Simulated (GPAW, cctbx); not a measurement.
# How far are the atoms of HfScAl4 from free atoms?

Question: by how much does bonding change the X-ray structure factors of HfScAl4, how firmly does DFT give the change, and what does a routine refinement make of it?

The start was made by putting kin elements into a known structure type; the compound need not exist, or be stable, in this form. All numbers below are calculated.

**1. Relax the structure**

The density hangs on the geometry, so cell and atoms are relaxed first, with the symmetry held. The cutoff is set higher than for the density because stress converges slowly with plane waves.

Settings: GPAW 26.7.0, PBE, 570 eV, 5×5×5 k-points, Fermi–Dirac width 0.1 eV, BFGS to 0.03 eV/Å.

```text
cell
1.0
    -2.610500000    4.521518633    0.000000000
    -5.221000000    0.000000000    0.000000000
    -2.610500000    1.507172878    4.332333333
Hf Sc Al
1 1 4
Direct
0.251833340 0.251833340 0.244499980
0.993600007 0.993600007 0.019199979
0.614250005 0.134000010 0.637499980
0.624366673 0.624366673 0.126899981
0.614250005 0.614250005 0.637499980
0.134000010 0.614250005 0.637499980
```

```console
$ OMP_NUM_THREADS=1 mpirun -n 4 gpaw python run.py > gpaw.log
```

```text
BFGS:    0      -29.718043        1.276647
BFGS:    1      -29.795557        0.843099
BFGS:    2      -29.889825        0.365906
BFGS:    3      -29.900603        0.301930
...
BFGS:   11      -29.925979        0.038881
BFGS:   12      -29.926125        0.031792
BFGS:   13      -29.926256        0.024079
cell  5.3182 5.3182 5.3219  60.02 60.02 60.00
volume 106.473 A^3, largest force 0.023 eV/A, largest stress 0.19 GPa
```

After 13 steps the volume has changed by +4.1 % and the energy by -0.208 eV; the largest stress left is 0.19 GPa. It took 54 s on 4 cores of AMD EPYC 9B45 (Zen 5) (shared host), peak memory 1.2 GiB.

Relaxed structure: R3m (no. 160), a = 5.3182 Å, b = 5.3182 Å, c = 13.0405 Å, α = 90.00°, β = 90.00°, γ = 120.00°.

| atom | mult. | x | y | z |
| --- | --- | --- | --- | --- |
| Hf1 | 3 | 2/3 | 1/3 | 0.0862 |
| Sc1 | 3 | 0 | 0 | 0.0029 |
| Al1 | 9 | 0.6665 | 0.8333 | 0.2112 |
| Al2 | 3 | 1/3 | 2/3 | 0.0448 |

**2. The all-electron density**

X-rays see the whole electron density, so the PAW density is rebuilt with its core regions. Subtracting spherical free atoms from the same code cancels the cores and leaves the deformation density Δρ, the part due to bonding.

Settings: PBE, 450 eV, 6×6×6 k-points, Fermi–Dirac width 0.1 eV; primitive cell of 6 atoms.

```console
$ OMP_NUM_THREADS=1 mpirun -n 4 gpaw python run.py > gpaw.log
```

```text
|iter:   1|       0s |  -30.278361 | +0.44 |       |
|iter:   2|       0s |  -30.177573 | -1.28 | -1.12 |
|iter:   3|       0s |  -29.927796 | -0.59 | -1.15 |
...
|iter:   9|       3s |  -29.894445c| -5.75 | -3.79 |
|iter:  10|       4s |  -29.894444c| -6.67 | -4.47c|
|iter:  11|       4s |  -29.894445c| -8.19c| -4.97c|
```

```text
grid (54, 54, 54)  electrons 145.000  moved by bonding 1.026 e
deformation density beyond 0.5 A of the nuclei: max 0.099, min -0.066 e/A^3
atom        x       y       z   Voronoi charge  moment
Hf1    0.2471  0.2471  0.2587      0.197       0.00
Sc2    0.9971  0.9971  0.0088      0.068       0.00
Al3    0.6220  0.1222  0.6337     -0.067       0.00
Al4    0.6219  0.6219  0.1343     -0.065       0.00
Al5    0.6220  0.6220  0.6337     -0.067       0.00
Al6    0.1222  0.6220  0.6337     -0.067       0.00
mean inner potential of superposed free atoms 20.300 V
total magnetic moment 0.000 muB
```

Deformation density in a plane through the shortest contact of the Al atom at the origin, in 0.01 e/Å³ (clipped at ±99); x from -1.6 to 4.3 Å, y from 2.4 down to -2.4 Å:

```text
  1   1   1   2   2  -1  -5   .   .  -5  -1   2   2   1   1   1
  1   1   1   2   2  -1  -5   .   .  -5  -1   2   2   1   1   1
  2   2   2   2   3   2  -1  -4  -4  -1   2   3   2   2   2   2
  2   3   2   1   2   2   2   1   1   2   2   2   1   2   3   2
  3   3   1  -2  -3  -2   1   2   2   1  -2  -3  -2   1   3   3
  2   3  -1  -5   .  -5  -3   2   2  -3  -5   .  -5  -1   3   2
  1   2  -3   .   .   .  -4   1   1  -4   .   .   .  -3   2   1
  1   2  -2  -5   .  -5  -3   2   2  -3  -5   .  -5  -2   2   1
  2   3   1  -1  -3  -3   0   3   3   0  -3  -3  -1   1   3   2
  1   1   2   3   2   2   2   2   2   2   2   2   3   2   1   1
 -4  -4  -2   2   3   3   2   2   2   2   3   3   2  -2  -4  -4
  .   .  -5  -1   2   2   2   1   1   2   2   2  -1  -5   .   .
  .   .  -5  -2   2   2   1   1   1   1   2   2  -2  -5   .   .
```

Atoms in or within 0.15 Å of the plane: Al (0.0, 0.0), Al (4.0, -2.3), Al (-1.3, -2.3), Al (1.3, 2.3), Al (2.7, 0.0) Å. Dots mark points within about 0.45 Å of a nucleus; large values next to them are atomic features.

Al gains most (-0.07 e) and Hf loses most (+0.20 e), in averages over each element's sites, as electronegativity suggests. Along the shortest contact from the Al atom at the map's origin, Al–Al at 2.66 Å, Δρ is +0.02 e/Å³ at the midpoint: little piles up between the atoms. At the midpoints of other shortest contacts it is +0.01 (Hf–Al, 3.12 Å), 0.00 (Sc–Al, 3.12 Å) and +0.01 (Hf–Sc, 3.26 Å) e/Å³. Point values carry grid noise of about 0.01 e/Å³. The run needed 11 iterations, 9.4 s.

**3. Structure factors**

The Fourier components of Δρ, added to those of the free atoms, give the static X-ray structure factors; the Mott–Bethe relation turns them into the Fourier components V of the potential that fast electrons feel.

```text
static structure factors of the conventional cell: F in electrons, V (Mott-Bethe) in volts
   h  k  l      d  |F| table  |F| free   |F| DFT   change   |V| free  |V| DFT  change %
   0  0  3  4.3468   154.463   154.341   154.094   -0.247     1.848    1.916      3.6
   1  0  1  4.3428   154.402   154.279   154.031   -0.249     1.846    1.913      3.7
   1  0 -2  3.7618   144.747   144.716   144.532   -0.185     1.652    1.689      2.3
   1  0  4  2.6610   231.514   231.245   230.637   -0.608     4.852    4.914      1.3
   1  1  0  2.6591   231.475   231.206   230.593   -0.613     4.849    4.912      1.3
   1  0 -5  2.2695   230.711   230.393   229.610   -0.783     4.925    4.985      1.2
   1  1  3  2.2683   230.813   230.494   229.709   -0.785     4.925    4.985      1.2
   2  0 -1  2.2678   230.747   230.428   229.642   -0.786     4.923    4.983      1.2
   0  0  6  2.1734   169.908   169.678   169.066   -0.612     3.730    3.784      1.4
   2  0  2  2.1714   169.642   169.411   168.794   -0.617     3.722    3.776      1.5
   2  0 -4  1.8809   109.862   109.560   110.381    0.820     0.682    0.641     -6.1
   1  0  7  1.7270   130.418   130.092   130.456    0.364     1.320    1.304     -1.2
   2  0  5  1.7262   130.393   130.067   130.431    0.364     1.320    1.304     -1.2
   2  1  1  1.7255   130.463   130.137   130.499    0.362     1.322    1.306     -1.2
```

The largest X-ray change is +0.82 e on 2 0 -4, 0.7 % of |F|. For electrons V goes as (Z − F)/g², so a change of F counts against Z − F, which is small at low angle and wherever the atoms' terms cancel: |V| of 2 0 -4 moves by -6.1 % (0.68 to 0.64 V) against +0.7 % in |F|. The last three rows still change by up to 0.36 e; the table stops while the angles are still low. The tabulated Hartree–Fock atoms differ from the free DFT atoms by up to 0.33 e, so the choice of reference atom matters too.

**4. How cheap can the run be?**

Cutoff and k-mesh: one is changed at a time, to find what the result needs.

```csv
run,ΔF 2 0 -4 (e),ΔF 2 0 -1 (e),ΔF 113 (e),q(Al) (e),moved (e),time
450 eV 6×6×6,+0.820,-0.786,-0.785,-0.067,1.026,9.4 s
250 eV 6×6×6,+0.806,-0.798,-0.797,-0.068,1.012,5.4 s
350 eV 6×6×6,+0.819,-0.787,-0.786,-0.067,1.023,7.5 s
750 eV 6×6×6,+0.821,-0.786,-0.787,-0.066,1.040,16 s
450 eV 2×2×2,+0.951,-0.784,-0.785,-0.040,0.982,5.7 s
450 eV 3×3×3,+0.836,-0.801,-0.800,-0.066,1.037,5.3 s
```

Within 0.02 e of the base on all three: 450 eV 3×3×3, 250 eV 6×6×6, 350 eV 6×6×6 and 750 eV 6×6×6. The largest error, 0.131 e, comes with 450 eV 2×2×2. Times are from shared hosts.

**5. Refining ordinary atoms against data with bonding**

Routine crystallography fits spherical atoms. To see the bias, intensities are simulated from tabulated atoms plus the DFT change ΔF, so that bonding alone can misfit (4908 reflections of the full sphere, merged to the counts below, to 0.45 Å, 1.5 % proportional noise plus counting noise, assumed isotropic U as listed, Δρ smeared by the mean U) and refined with cctbx over different ranges.

| range | data | R1 | GooF | U Hf1 (true 0.0034) | U Sc1 (true 0.0054) | U Al1 (true 0.0063) | U Al2 (true 0.0063) | largest shift (Å) | Δρ max, min (e/Å³) |
| --- | --- | --- | --- | --- | --- | --- | --- | --- | --- |
| all data | 979 | 0.0040 | 0.97 | 0.0034 | 0.0054 | 0.0062 | 0.0064 | 0.0004 | 0.29, -0.29 |
| low resolution, d > 0.84 | 173 | 0.0038 | 1.09 | 0.0034 | 0.0052 | 0.0060 | 0.0061 | 0.0014 | 0.13, -0.17 |
| high order, d < 0.75 | 740 | 0.0041 | 0.94 | 0.0034 | 0.0054 | 0.0062 | 0.0064 | 0.0005 | 0.22, -0.16 |
| occupancies free, d > 0.7 | 283 | 0.0039 | 1.07 | 0.0034 | 0.0054 | 0.0061 | 0.0063 | 0.0004 | 0.17, -0.22 |

With all data GooF is 0.97, so at this noise the bonding hardly shows; the top residual peak lies 1.55 Å from Al and 1.55 Å from Al, between them. No U is off by more than 3 s.u. at low resolution. With Hf1 held at 1 and the scale free, the other occupancies refine to Sc1 1.000(0.004), Al1 1.000(0.004) and Al2 1.000(0.007), within three s.u. of full.

**6. Answer**

Bonding moves 1.03 e in the primitive cell of HfScAl4 and changes the structure factors of the conventional cell in the table above by at most 0.82 e (2 0 -4, 0.7 %). The shortest bond, Al–Al, has Δρ = +0.02 e/Å³ at its midpoint. Within 0.02 e of the base on all three: 450 eV 3×3×3, 250 eV 6×6×6, 350 eV 6×6×6 and 750 eV 6×6×6. The largest error, 0.131 e, comes with 450 eV 2×2×2. With all data GooF is 0.97, so at this noise the bonding hardly shows. Limits: static density, frozen cores, no spin–orbit coupling.

[Outputs are excerpts: Python notices, other lines and further rows are left out; steps that failed or that the build refused (PBEsol, TPSS) are not shown.]

[Logs are printed without paths, hosts, clocks, repeated set-up lines and the standing remarks that a program may print on its own settings, such as how far it seeks lower states.]
